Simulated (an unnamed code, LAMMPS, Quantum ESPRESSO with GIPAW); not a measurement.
# From local structure to NMR parameters in B10Ca5O20

The model is a borate glass of 35 atoms, B10Ca5O20, relaxed by DFT.

```
B Ca O
1.0
     7.35487    0.00000    0.00000
     0.00000    7.35487    0.00000
     0.00000    0.00000    7.35487
B Ca O
10 5 20
Direct
  0.60147 0.99100 0.29613
  0.21825 0.45349 0.89440
  0.04405 0.77641 0.91436
  0.49442 0.46620 0.28965
  0.92207 0.07346 0.41402
  0.84512 0.00082 0.74995
  0.57312 0.53610 0.92159
  0.54489 0.91267 0.93297
  0.17870 0.35204 0.40259
  0.98296 0.77512 0.24569
  0.37001 0.73403 0.62222
  0.84883 0.34276 0.09041
  0.25977 0.09903 0.09893
  0.86089 0.57267 0.57390
  0.53883 0.21875 0.66622
  0.52464 0.93233 0.13361
  0.11270 0.31569 0.94426
  0.15578 0.46979 0.53710
  0.06089 0.20898 0.34703
  0.95573 0.84501 0.76351
  0.03799 0.86358 0.08010
  0.39991 0.43791 0.84898
  0.33330 0.35546 0.28384
  0.57082 0.72775 0.86958
  0.76442 0.09444 0.28766
  0.93253 0.60321 0.25129
  0.51025 0.96724 0.45373
  0.56518 0.50718 0.45530
  0.15358 0.63409 0.87863
  0.39165 0.99268 0.84110
  0.72192 0.44631 0.83402
  0.86336 0.11338 0.60177
  0.71587 0.03768 0.87602
  0.99273 0.88576 0.40018
  0.57634 0.50534 0.12649
```

Atoms are numbered through the whole cell, in this order.

| atom | surroundings | further | mean bond (Å) | bridge angle (°) |
| --- | --- | --- | --- | --- |
| B1 | B[3] | next 2 B | 1.387 | 136 |
| B2 | B[3] | next 2 B | 1.375 | 144 |
| B3 | B[3] | next 3 B | 1.369 | 136 |
| B4 | B[3] | next 2 B | 1.390 | 141 |
| B5 | B[4] | next 4 B | 1.490 | 131 |
| B6 | B[3] | next 3 B | 1.380 | 129 |
| B7 | B[4] | next 3 B | 1.494 | 143 |
| B8 | B[4] | next 3 B | 1.498 | 140 |
| B9 | B[3] | next 2 B | 1.394 | 137 |
| B10 | B[3] | next 2 B | 1.386 | 124 |
| Ca11 | Ca[7] | - | 2.517 | - |
| Ca12 | Ca[7] | - | 2.445 | - |
| Ca13 | Ca[6] | - | 2.344 | - |
| Ca14 | Ca[6] | - | 2.475 | - |
| Ca15 | Ca[7] | - | 2.459 | - |

Q: Estimate the NMR parameters of these atoms (PBE; GIPAW shieldings, PAW field gradients).

Reference lines, from the same functional and files: 11B: δ = (94.1 − σ) / 0.982, zero at BF3·OEt2, fitted to 4 measured sites in BN, Ca(BH4)2, CaB2Si2O8 and Na2Al2B2O7, with a scatter of 0.18 ppm (standard error over the points kept). Those crystals were relaxed in atoms and cell by the unnamed code on the PAW set used for this model (soft_2). The σ that goes into the line is σ_iso plus the shape term of a spherical sample, 7.7 ppm here. No line is used for 43Ca: fewer than four measured compounds were at hand. NaBH4 (an ordered model of a disordered phase, 8 ppm off the line) was left out of the boron fit.

σ_iso is given with the printed shape term taken off. C_Q is for 11B and 43Ca.

| atom | σ_iso (ppm) | span (ppm) | δ_iso (ppm) | C_Q (MHz) | η_Q |
| --- | --- | --- | --- | --- | --- |
| B1 | 70.1 | 37.2 | 16.6 | 2.40 | 0.47 |
| B2 | 73.0 | 58.4 | 13.6 | 2.30 | 0.79 |
| B3 | 72.6 | 9.1 | 14.0 | 2.53 | 0.01 |
| B4 | 71.1 | 42.7 | 15.6 | 2.40 | 0.52 |
| B5 | 86.7 | 6.8 | -0.4 | 0.26 | 0.38 |
| B6 | 69.8 | 28.7 | 16.9 | 2.56 | 0.40 |
| B7 | 85.5 | 20.3 | 0.9 | -1.16 | 0.74 |
| B8 | 84.8 | 17.7 | 1.6 | -1.15 | 0.97 |
| B9 | 71.1 | 63.5 | 15.5 | 2.20 | 0.60 |
| B10 | 71.8 | 62.9 | 14.8 | 2.18 | 0.82 |
| Ca11 | 1124 | 52 | - | -3.22 | 0.70 |
| Ca12 | 1061 | 75 | - | -2.55 | 0.12 |
| Ca13 | 1046 | 81 | - | 4.22 | 0.75 |
| Ca14 | 1088 | 108 | - | -5.20 | 0.71 |
| Ca15 | 1093 | 89 | - | 3.63 | 0.81 |

Higher coordination shields B: the mean shift drops by 15 ppm for each further neighbour. Planar BO3 has the far larger coupling (P_Q 2.5 against 0.9 MHz), which broadens its line and pulls it towards the narrow BO4 line, the more so the weaker the magnet. The 43Ca shift (read from the shieldings) falls as the mean bond lengthens (correlation -0.90 over 5 atoms). A cell this small, quenched at 20 K/ps, samples local units but gives no reliable shares of them. Strain and the lack of motion tend to raise the couplings of tetrahedral and modifier sites above measured ones. Four-coordinate boron with a non-bridging oxygen, which this model holds, is rare in real glasses and comes from the quench potential. The cell's shape was held, which leaves principal stresses that differ by up to 7.4 GPa. The response used a single k-point, (¼, ¼, ¼). In tests on three oxide cells of about 25 atoms that left errors of 1 to 3.5 ppm on Si and Al, under 1 ppm on B, Li and H and 5 to 12 ppm on O (r.m.s., against a shifted 2×2×2 mesh); other nuclei were not tested. Spans missed by up to 10 ppm on Si and Al and by tens of ppm on O, so none are given for anions.

Measured cost of this study's runs, whether or not they are used above (CaB2O4, 35 atoms), on shared hosts:

| program | run | level | k-mesh | cutoff | hardware | wall time |
| --- | --- | --- | --- | --- | --- | --- |
| unnamed code | cell relaxation | PBE | 1×1×1 | 420 eV | 4 threads of Arm Neoverse V2 | 54 s |
| unnamed code | SCF and fields at the nuclei | PBE | 2×2×2 | 420 eV | 2 threads of Intel Xeon at 2.30GHz | 15 s |

Each time is that of one step. Some steps read the files of earlier runs, which need not all be listed here.

[Logs are printed without paths, hosts, clocks, repeated set-up lines and the standing remarks that a program may print on its own settings, such as how far it seeks lower states.]

[Hosts, paths, dates, database ids (printed as entryN), source tags and the programs' standing remarks are cut or masked in the printed files.]

[Where a shifted k mesh is named, it is that of the shielding runs; field gradients and relaxations by the unnamed code can have run on the unshifted mesh.]

[This study's Quantum ESPRESSO runs used a patched development version (8.0dev).]
